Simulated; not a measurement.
**Random start for liquid MgCl2 at 1100 K (102 atoms), the geometry as built**

102 atoms (34 Mg, 68 Cl) packed at random in a cube at 1.64 g/cm³ and pushed apart as soft spheres, cations and anions kept from their own kind; a start for melting by ab initio MD, not an equilibrated structure. The density is the measured one of the melt at 1100 K (1.6438 g/cm³).

Calculated values (Kohn-Sham DFT, PBE+D3(BJ), PAW (set soft_2), plane waves; cutoff 420 eV, Γ point, fermi-dirac smearing of 0.142 eV; density 1.64 g/cm³) for the geometry as built.

Cell vectors (Å):

```
14.843 0.000 0.000
0.000 14.843 0.000
0.000 0.000 14.843
```

Positions (Å):

```
1 Mg 10.886 7.761 13.028
2 Mg 1.961 7.828 3.819
3 Mg 14.787 11.009 5.199
4 Mg 13.778 10.008 1.464
5 Mg 1.623 7.722 12.190
6 Mg 6.817 11.088 14.722
7 Mg 9.070 14.213 13.901
8 Mg 10.735 5.675 3.282
9 Mg 4.754 3.192 5.496
10 Mg 6.696 2.847 9.286
11 Mg 5.449 8.184 4.659
12 Mg 1.975 9.118 7.084
13 Mg 2.678 13.014 9.728
14 Mg 0.917 10.758 13.646
15 Mg 12.157 6.304 10.255
16 Mg 4.239 14.733 5.709
17 Mg 13.652 14.823 6.577
18 Mg 11.358 0.009 4.081
19 Mg 9.422 8.739 2.963
20 Mg 9.624 9.806 6.781
21 Mg 2.372 3.965 7.843
22 Mg 0.564 14.057 1.787
23 Mg 7.333 12.962 3.377
24 Mg 3.689 8.108 0.750
25 Mg 14.763 3.258 10.020
26 Mg 7.324 7.189 10.774
27 Mg 10.876 11.385 0.365
28 Mg 12.507 3.630 14.296
29 Mg 6.552 2.460 12.632
30 Mg 6.055 12.821 10.615
31 Mg 14.084 7.379 5.805
32 Mg 13.002 9.255 8.915
33 Mg 13.731 2.516 2.409
34 Mg 4.259 11.421 6.208
35 Cl 9.830 4.535 8.577
36 Cl 3.661 4.595 0.783
37 Cl 9.703 6.430 11.448
38 Cl 5.755 10.401 2.333
39 Cl 12.504 12.957 14.469
40 Cl 2.178 8.913 10.205
41 Cl 11.213 2.462 4.660
42 Cl 3.669 13.938 0.842
43 Cl 5.387 5.110 10.860
44 Cl 14.567 11.990 3.033
45 Cl 3.761 7.266 13.366
46 Cl 0.810 2.387 6.563
47 Cl 8.880 2.437 11.255
48 Cl 11.136 12.684 8.996
49 Cl 13.545 9.553 6.616
50 Cl 7.193 7.381 13.604
51 Cl 6.895 2.123 0.809
52 Cl 7.282 5.249 6.375
53 Cl 2.401 10.811 4.848
54 Cl 7.864 11.632 9.177
55 Cl 6.523 1.892 6.478
56 Cl 4.324 2.138 3.102
57 Cl 9.007 4.687 14.747
58 Cl 0.991 13.231 13.640
59 Cl 10.614 1.645 0.022
60 Cl 7.308 9.495 6.324
61 Cl 5.368 14.035 8.274
62 Cl 8.037 0.442 3.588
63 Cl 14.330 11.022 9.800
64 Cl 8.533 13.951 6.723
65 Cl 7.267 14.392 12.342
66 Cl 1.059 0.005 10.305
67 Cl 3.912 13.761 11.896
68 Cl 1.419 4.839 12.676
69 Cl 8.885 10.434 13.739
70 Cl 12.276 6.283 6.900
71 Cl 1.092 3.443 2.775
72 Cl 4.094 7.248 2.933
73 Cl 7.081 13.484 0.814
74 Cl 11.667 13.056 5.615
75 Cl 14.414 2.237 13.967
76 Cl 3.269 10.675 13.279
77 Cl 3.689 2.157 9.654
78 Cl 12.986 6.614 12.466
79 Cl 12.126 9.605 3.480
80 Cl 13.036 1.836 10.838
81 Cl 1.055 0.197 3.920
82 Cl 5.337 12.890 4.675
83 Cl 4.026 2.071 13.314
84 Cl 13.030 5.290 2.774
85 Cl 10.682 1.204 8.407
86 Cl 0.018 12.729 6.858
87 Cl 9.675 7.167 4.811
88 Cl 6.030 9.781 11.428
89 Cl 4.549 10.696 8.458
90 Cl 2.022 9.899 1.550
91 Cl 5.278 7.338 8.238
92 Cl 14.583 6.026 9.451
93 Cl 7.452 7.410 2.194
94 Cl 10.375 9.660 10.465
95 Cl 10.685 14.417 11.936
96 Cl 11.018 8.263 0.510
97 Cl 13.582 9.795 13.640
98 Cl 0.805 6.513 0.903
99 Cl 8.240 4.223 3.231
100 Cl 2.811 5.802 6.392
101 Cl 9.201 11.036 2.363
102 Cl 12.861 0.304 2.258
```

**Question.** What force acts on each atom?

Columns: atom, fx, fy, fz (forces in eV/Å).

```
1 -0.734 0.070 -0.284
2 -1.186 -0.270 -0.320
3 -0.063 0.800 -0.102
4 0.115 -0.431 0.275
5 1.311 -1.689 -0.039
6 -0.330 -0.012 0.562
7 0.674 1.406 -1.145
8 -1.124 -1.568 0.153
9 1.149 -0.044 -1.549
10 0.242 0.644 -0.160
11 1.603 -0.019 0.481
12 0.748 -0.774 0.882
13 0.023 1.516 1.435
14 1.196 1.952 -0.132
15 -0.745 -0.661 -0.777
16 0.657 1.246 0.225
17 -0.307 -0.261 0.414
18 -1.266 1.164 0.663
19 -0.799 -0.895 -0.436
20 -0.488 0.573 0.812
21 0.107 -0.723 0.205
22 1.206 0.124 -0.492
23 0.619 1.186 -0.731
24 -0.765 -0.283 -1.290
25 -0.502 -0.572 1.263
26 -1.404 0.143 1.182
27 -0.369 -0.230 -0.686
28 -0.466 -1.510 -0.563
29 -0.319 -0.189 1.388
30 0.416 -0.317 -0.169
31 0.006 -0.871 -0.310
32 -0.437 1.287 1.464
33 1.233 1.046 0.641
34 0.892 -0.375 1.088
35 0.298 0.268 0.413
36 0.116 0.224 0.057
37 0.288 -0.062 -0.253
38 0.217 0.290 -0.589
39 -1.052 -1.133 1.018
40 -0.475 -0.408 0.140
41 0.898 -1.253 -0.494
42 -0.857 -0.127 0.587
43 1.607 -0.588 -0.359
44 -0.361 -0.408 -0.662
45 -0.479 0.507 0.382
46 0.100 0.206 0.903
47 -2.604 0.307 -0.174
48 0.108 -0.206 -0.418
49 -0.365 0.354 -0.119
50 0.274 0.097 -0.933
51 0.071 0.057 -1.175
52 -0.982 -0.118 -0.293
53 -0.012 0.133 0.079
54 -0.646 0.543 0.540
55 -1.060 0.200 0.527
56 0.186 0.175 2.335
57 0.933 0.281 -0.050
58 -0.750 -0.806 1.097
59 0.429 0.324 -0.054
60 -0.150 0.000 -0.815
61 -1.101 -0.255 -0.134
62 0.460 -1.474 -0.061
63 -0.232 -0.794 -0.178
64 -0.050 -0.410 -0.378
65 -0.481 -0.204 -0.178
66 0.491 -1.001 -1.044
67 0.714 -1.200 -1.865
68 -0.548 0.934 -1.181
69 0.443 0.917 0.488
70 0.743 0.590 -0.241
71 -1.409 -0.558 -0.125
72 -0.086 -0.483 0.386
73 0.654 -1.080 -0.433
74 0.720 1.064 -0.676
75 -1.112 0.785 1.218
76 -0.871 -0.693 0.170
77 0.239 1.191 -1.269
78 -0.366 -0.055 0.252
79 0.415 -0.064 -0.742
80 0.802 1.348 -0.607
81 -0.222 -0.469 -0.093
82 -0.427 -0.182 0.127
83 1.511 0.307 -0.469
84 -0.964 -0.241 -0.173
85 0.549 -0.268 -0.473
86 0.306 0.358 -0.076
87 0.511 0.540 -0.555
88 0.456 0.200 0.099
89 -1.263 0.578 -0.826
90 -0.442 -0.473 -0.015
91 0.275 0.179 -0.072
92 -0.420 -0.574 0.114
93 0.682 1.012 0.794
94 1.213 -0.984 -0.152
95 -0.672 -0.525 1.185
96 0.068 0.377 0.270
97 0.666 -0.023 0.851
98 0.324 1.239 0.455
99 1.199 0.542 0.113
100 0.025 -0.781 0.075
101 0.229 0.600 0.029
102 0.351 -0.283 -0.250
```

The program warns that the dispersion model switches its C6 values near this geometry, which can put artefacts into forces and pressure. Only the Γ point is sampled, in a cell whose shortest periodic width is 15 Å.

The r.m.s. force component is 0.741 eV/Å; the longest force, 2.63 eV/Å, acts on Cl47.

Run time: 1.6 s on 1 × NVIDIA GB200 with 32 threads of Arm Neoverse V2, shared host (SCF, PBE+D3(BJ), MgCl2, 102 atoms, k-mesh 1×1×1, cutoff 420 eV).

[Logs are printed without paths, hosts, clocks, repeated set-up lines and the standing remarks that a program may print on its own settings, such as how far it seeks lower states.]

[Hosts, paths, dates, database ids (printed as entryN), source tags and the programs' standing remarks are cut or masked in the printed files.]
